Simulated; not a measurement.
## Transmission past a defect: V wire along [110], 5 atoms a period, W in place of one V

Wanted: the relaxed defect and the transmission past it, beside the channels of the perfect wire.

Method: DFT PBE, plane waves, PAW; relaxation of a wire's period, in the first sound run; inputs show where later runs differ.

This is a report of a sequence of runs, with most program output left out.

### 1. Set-up

The cell holds 5 atoms: 5 V. Cell: a = 9.790 Å, b = 8.914 Å, c = 4.228 Å, α = 90.0°, β = 90.0°, γ = 90.0°. Vacuum lies along a and b. The structure's axis is c.

### 2. Relaxation of atoms and period

Band widths follow the bond lengths, so the wire is relaxed first. The atoms and the third cell vector are free; the box across stays fixed as vacuum. Moments are seeded so that a magnetic state can form if it lies lower. A Fermi-Dirac smearing is set since the result may be a metal. The pressure printed is a third of the stress's trace over the whole box, vacuum included; only the stress along the axis is relaxed.

Contents of input.yaml:

```yaml
crystal:
  lattice:
    - [9.79, 0.0, 0.0]
    - [0.0, 8.914, 0.0]
    - [0.0, 0.0, 4.2284985515]
  atoms:
    - { symbol: V, position: [0.5, 0.381422481, 0.0], spin: 2.4 }
    - { symbol: V, position: [0.347293156, 0.381422481, 0.5], spin: 2.4 }
    - { symbol: V, position: [0.5, 0.618605483, 0.5], spin: 2.4 }
    - { symbol: V, position: [0.652706844, 0.381422481, 0.5], spin: 2.4 }
    - { symbol: V, position: [0.652706844, 0.618605483, 0.0], spin: 2.4 }
magnetization:
  spin_polarized: true
kpoints:
  mp_grid: { grid: [1, 1, 19] }
scf:
  occupations: { method: fermi_dirac, width: 0.05 }
hamiltonian:
  xc: pbe
relax:
  cell: { fix: [a, b, alpha, beta, gamma] }
  max_steps: 60
```

Command:

```console
$ dft run input.yaml --threads 4 --pin off --max-ram 16384MiB --backend cpu --events-out ev --progress --plain --runs-dir out
```

Elapsed: 11 min, on 4 threads of Arm Neoverse V1, shared host; peak memory 0.84 GiB; 43 min of CPU time.

The steps of the relaxation (22 of 38):

```csv
step,energy less that of the first step (eV),largest force component (eV/Å),pressure (GPa),volume (Å³)
1,0.0000,1.6828,-3.15,369.01
3,-1.4244,2.0413,2.10,349.57
5,-1.5540,0.8233,-0.16,362.90
6,-1.6732,0.1865,-0.10,370.06
8,-1.6858,0.1425,0.00,378.00
10,-1.6896,0.0940,0.06,384.16
12,-1.6915,0.0362,0.01,382.07
13,-1.6917,0.0325,-0.01,382.53
15,-1.6901,0.3372,-0.32,384.34
17,-1.6950,0.0584,-0.05,382.96
19,-1.6974,0.2755,-0.30,383.02
20,-1.7013,0.1336,-0.15,382.38
22,-1.7038,0.0715,0.00,382.04
24,-1.7128,0.3107,-0.30,381.75
26,-1.7301,0.0823,-0.08,381.65
27,-1.7174,0.4961,-0.60,381.48
29,-1.7378,0.1377,-0.15,380.74
31,-1.7400,0.0799,-0.16,381.61
33,-1.7409,0.0422,-0.07,382.15
34,-1.7407,0.0436,-0.08,381.70
36,-1.7412,0.0106,-0.08,381.89
38*,-1.7424,0.0022,-0.07,381.88
```

Relaxation steps marked * repeat the geometry before them on a plane-wave basis chosen anew for their cell, so energy and pressure can jump there. Other such steps can lie between the rows shown. Relaxation steps 5, 15, 21, 27, 34 were tried and not accepted.

The run keeps the 2 symmetry operations that it works with, so distortions that break them were not tested.

```csv
cell as run,before,after,change
c (Å),4.228,4.376,+3.5 %
```

The atoms that moved most (Å, along periodic axes as changes of fractional coordinates times the final cell, across vacuum about the mean position):

```csv
atom,dx,dy,dz,length
V5,0.277,-1.385,0.000,1.413
V2,0.170,1.134,0.000,1.147
V4,-0.891,-0.274,0.000,0.932
V1,-0.287,0.748,0.000,0.801
V3,0.731,-0.223,0.000,0.764
```

Numbers from this step:

* energy at zero smearing: -14551.9834 eV
* total moment: 1.020 μB
* absolute moment: 2.666 μB
* cell length along the wire: 4.376 Å

Site moment by atom:

```csv
atom,site moment (μB)
V1,-0.322
V2,0.444
V3,-0.083
V4,-0.077
V5,0.843
```

The cell's length comes to 4.376 Å with an absolute moment of 2.67 μB a cell.

### 3. The perfect wire

This step: DFT PBE, plane waves, PAW; channels and complex bands of a perfect wire.

At the relaxed period the Bloch states of the perfect wire are found at each energy: those that move forward count the open channels, and those that decay describe how a disturbance dies away inside the wire itself. An energy step of 0.05 eV is too coarse for the program's thermal average, and saves time.

Contents of input.yaml:

```yaml
crystal:
  lattice:
    - [9.79, 0.0, 0.0]
    - [0.0, 8.914, 0.0]
    - [0.0, 0.0, 4.3759736435]
  atoms:
    - { symbol: V, position: [0.470693204, 0.465307103, 0.0], spin: -0.32 }
    - { symbol: V, position: [0.364637798, 0.508634727, 0.5], spin: 0.44 }
    - { symbol: V, position: [0.574637023, 0.593635322, 0.5], spin: -0.08 }
    - { symbol: V, position: [0.561721987, 0.35068952, 0.5], spin: -0.08 }
    - { symbol: V, position: [0.681016833, 0.463211736, 0.0], spin: 0.84 }
magnetization:
  spin_polarized: true
kpoints:
  mp_grid: { grid: [1, 1, 19] }
scf:
  occupations: { method: fermi_dirac, width: 0.05 }
hamiltonian:
  xc: pbe
output:
  transmission:
    e_range: [-1.5, 1.5]
    de: 0.05
    kmesh: [1, 1]
    reduced_basis: true
    leads: [[0, 0]]
basis:
  ecutwfc: "340 eV"
```

It took 2.4 min on 4 threads; peak memory 1.1 GiB; 8.3 min of CPU time.

This step gave:

```yaml
energy_at_zero_smearing: -14551.8788 eV
total_moment: 1.019 μB
absolute_moment: 2.675 μB
channels_at_the_energy_nearest_the_fermi_level_spin_up: 0
channels_at_the_energy_nearest_the_fermi_level_spin_down: 0
slowest_decay_in_the_lead_at_the_energy_nearest_the_fermi_level: 0.1151 Å⁻¹
```

Table of open channels of the lead by energy, zero at the Fermi level:

```csv
energy (eV),spin up,spin down
-1.50,2,0
-1.40,1,1
-1.30,1,1
-1.20,1,0
-1.10,2,3
-1.00,1,2
-0.90,3,0
-0.80,1,2
-0.65,2,0
-0.55,1,0
-0.45,3,1
-0.35,1,3
-0.25,2,1
-0.15,0,2
-0.05,0,0
0.00,0,0
0.05,0,0
0.15,2,1
0.25,1,1
0.35,2,1
0.45,1,1
0.55,0,1
0.65,2,1
0.80,3,0
0.90,4,2
1.00,0,3
1.10,1,2
1.20,1,2
1.30,2,1
1.40,2,2
1.50,1,1
```

Spin up; the slowest values at each energy, most degenerate partners merged, listed up to 1.5 1/Å. The Im kz of the slowest decaying states by energy, zero at the Fermi level:

```csv
energy (eV),decay 1 (Å⁻¹),decay 2 (Å⁻¹),decay 3 (Å⁻¹),decay 4 (Å⁻¹)
-1.50,0.135,0.311,0.363,0.595
-1.35,0.0766,0.139,0.222,0.300
-1.20,0.0704,0.0990,0.144,0.241
-1.05,0.0731,0.131,0.167,0.357
-0.90,0.138,0.142,0.245,0.385
-0.75,0.0868,0.143,0.179,0.187
-0.60,0.0878,0.0961,0.241,0.309
-0.45,0.192,0.246,0.259,0.364
-0.30,0.124,0.193,0.260,0.308
-0.15,0.0964,0.204,0.353,0.424
0.00,0.115,0.200,0.309,0.429
0.15,0.176,0.231,0.359,0.403
0.30,0.0628,0.0704,0.294,0.363
0.45,0.0486,0.0840,0.234,0.275
0.60,0.188,0.198,0.270,0.313
0.75,0.0937,0.266,0.270,0.322
0.90,0.266,0.292,0.319,0.463
1.05,0.141,0.189,0.204,0.282
1.20,0.165,0.186,0.205,0.252
1.35,0.138,0.254,0.288,0.429
1.50,0.0928,0.109,0.170,0.250
```

Spin down; the slowest values at each energy, most degenerate partners merged, listed up to 1.5 1/Å. Table of Im kz of the slowest decaying states by energy, zero at the Fermi level:

```csv
energy (eV),decay 1 (Å⁻¹),decay 2 (Å⁻¹),decay 3 (Å⁻¹),decay 4 (Å⁻¹)
-1.50,0.0219,0.103,0.302,0.302
-1.35,0.0477,0.153,0.240,0.392
-1.20,0.0299,0.0769,0.140,0.207
-1.05,0.0434,0.0474,0.210,0.414
-0.90,0.0228,0.135,0.146,0.174
-0.75,0.0314,0.126,0.148,0.333
-0.60,0.117,0.126,0.151,0.219
-0.45,0.0387,0.114,0.118,0.244
-0.30,0.0856,0.184,0.194,0.268
-0.15,0.167,0.180,0.295,0.348
0.00,0.122,0.158,0.208,0.266
0.15,0.0627,0.197,0.369,0.373
0.30,0.165,0.180,0.264,0.335
0.45,0.156,0.192,0.203,0.429
0.60,0.0621,0.133,0.314,0.400
0.75,0.0630,0.111,0.175,0.387
0.90,0.0935,0.159,0.340,0.384
1.05,0.170,0.359,0.360,0.416
1.20,0.171,0.192,0.318,0.323
1.35,0.139,0.175,0.276,0.320
1.50,0.0933,0.142,0.206,0.360
```

At the computed energy nearest the Fermi level there are 0 spin-up and 0 spin-down channels.

### 4. Relaxation of the scattering region

This step: DFT PBE, plane waves, PAW; relaxation of a junction in a wire, ends held.

System of this step: V wire along [110], 5 atoms a period, W in place of one V. The cell holds 35 atoms: 34 V and 1 W. Cell: a = 9.790 Å, b = 8.914 Å, c = 30.632 Å, α = 90.0°, β = 90.0°, γ = 90.0°. Regions: held atoms, 20 atoms (20 V); free atoms, 15 atoms (14 V and 1 W). Vacuum lies along a and b. The structure's axis is c.

15 atoms at the defect are free to relax, while 20 stay where the perfect wire has them, so that the ends still repeat as a lead. The cutoff is set under the files' recommended one to save time.

Contents of input.yaml:

```yaml
crystal:
  lattice:
    - [9.79, 0.0, 0.0]
    - [0.0, 8.914, 0.0]
    - [0.0, 0.0, 30.6318155042]
  atoms:
    - { symbol: V, position: [0.470693204, 0.465307103, 0.0], spin: -0.32 }
    - { symbol: V, position: [0.364637798, 0.508634727, 0.071428571], spin: 0.44 }
    - { symbol: V, position: [0.574637023, 0.593635322, 0.071428571], spin: -0.08 }
    - { symbol: V, position: [0.561721987, 0.35068952, 0.071428571], spin: -0.08 }
    - { symbol: V, position: [0.681016833, 0.463211736, 0.0], spin: 0.84 }
    - { symbol: V, position: [0.470693204, 0.465307103, 0.142857143], spin: -0.32 }
    - { symbol: V, position: [0.364637798, 0.508634727, 0.214285714], spin: 0.44 }
    - { symbol: V, position: [0.574637023, 0.593635322, 0.214285714], spin: -0.08 }
[... 23 atom lines left out ...]
    - { symbol: V, position: [0.364637798, 0.508634727, 0.928571429], spin: 0.44 }
    - { symbol: V, position: [0.574637023, 0.593635322, 0.928571429], spin: -0.08 }
    - { symbol: V, position: [0.561721987, 0.35068952, 0.928571429], spin: -0.08 }
    - { symbol: V, position: [0.681016833, 0.463211736, 0.857142857], spin: 0.84 }
magnetization:
  spin_polarized: true
kpoints:
  mp_grid: { grid: [1, 1, 1] }
scf:
  occupations: { method: fermi_dirac, width: 0.1 }
hamiltonian:
  xc: pbe
relax:
  constraints:
    - { sites: [0, 1, 2, 3, 4, 5, 6, 7, 8, 9, 25, 26, 27, 28, 29, 30, 31, 32, 33, 34] }
  f_tol: 0.07
  max_steps: 30
basis:
  ecutwfc: "340 eV"
```

The job ended after 5.5 min (4 threads; peak memory 3.1 GiB).

Relaxation path:

```csv
step,energy less that of the first step (eV),largest force component (eV/Å)
1,0.0000,2.2336
2,-0.1517,0.2572
3,-0.1632,0.1085
4,-0.1657,0.1937
5,-0.1712,0.0553
6,-0.1712,0.0547
```

The atoms that moved most (Å):

```csv
atom,dx,dy,dz,length
W18,0.109,0.026,-0.004,0.112
V17,0.018,-0.071,-0.002,0.073
V12,-0.031,-0.045,-0.034,0.064
V19,0.025,-0.045,-0.004,0.051
V22,-0.027,-0.039,0.018,0.051
V20,-0.015,-0.008,-0.027,0.032
V16,0.001,0.018,-0.026,0.031
V13,-0.019,0.009,-0.020,0.029
```

This step gave:

```yaml
energy_at_zero_smearing: -109334.7187 eV
total_moment: 6.824 μB
absolute_moment: 17.38 μB
```

Site moment by element, in μB:

```csv
element,atoms,mean,spread (r.m.s.),least,largest
V,34,0.155,0.406,-0.298,0.835
W,1,-0.019,0.000,-0.019,-0.019
```

The atoms farthest from the mean of their element:

```csv
atom,"x, y, z (Å)",site moment (μB)
V10,"6.67, 4.13, 4.38",0.835
V5,"6.67, 4.13, 0.00",0.834
V35,"6.67, 4.13, 26.26",0.834
V30,"6.67, 4.13, 21.88",0.833
V15,"6.67, 4.12, 8.76",0.833
V1,"4.61, 4.15, 0.00",-0.298
V31,"4.61, 4.15, 26.26",-0.297
V6,"4.61, 4.15, 4.38",-0.297
```

The largest force component on a free atom ends at 0.055 eV/Å, under the limit of 0.07. W ends nearest to V at 2.25 Å, V at 2.31 Å, V at 2.68 Å, V at 2.68 Å, V at 2.73 Å and V at 2.73 Å.

(Part 1 of 2 ends here.)

[Logs are printed without paths, hosts, clocks, repeated set-up lines and the standing remarks that a program may print on its own settings, such as how far it seeks lower states.]

[Hosts, paths, dates, database ids (printed as entryN), source tags and the programs' standing remarks are cut or masked in the printed files.]
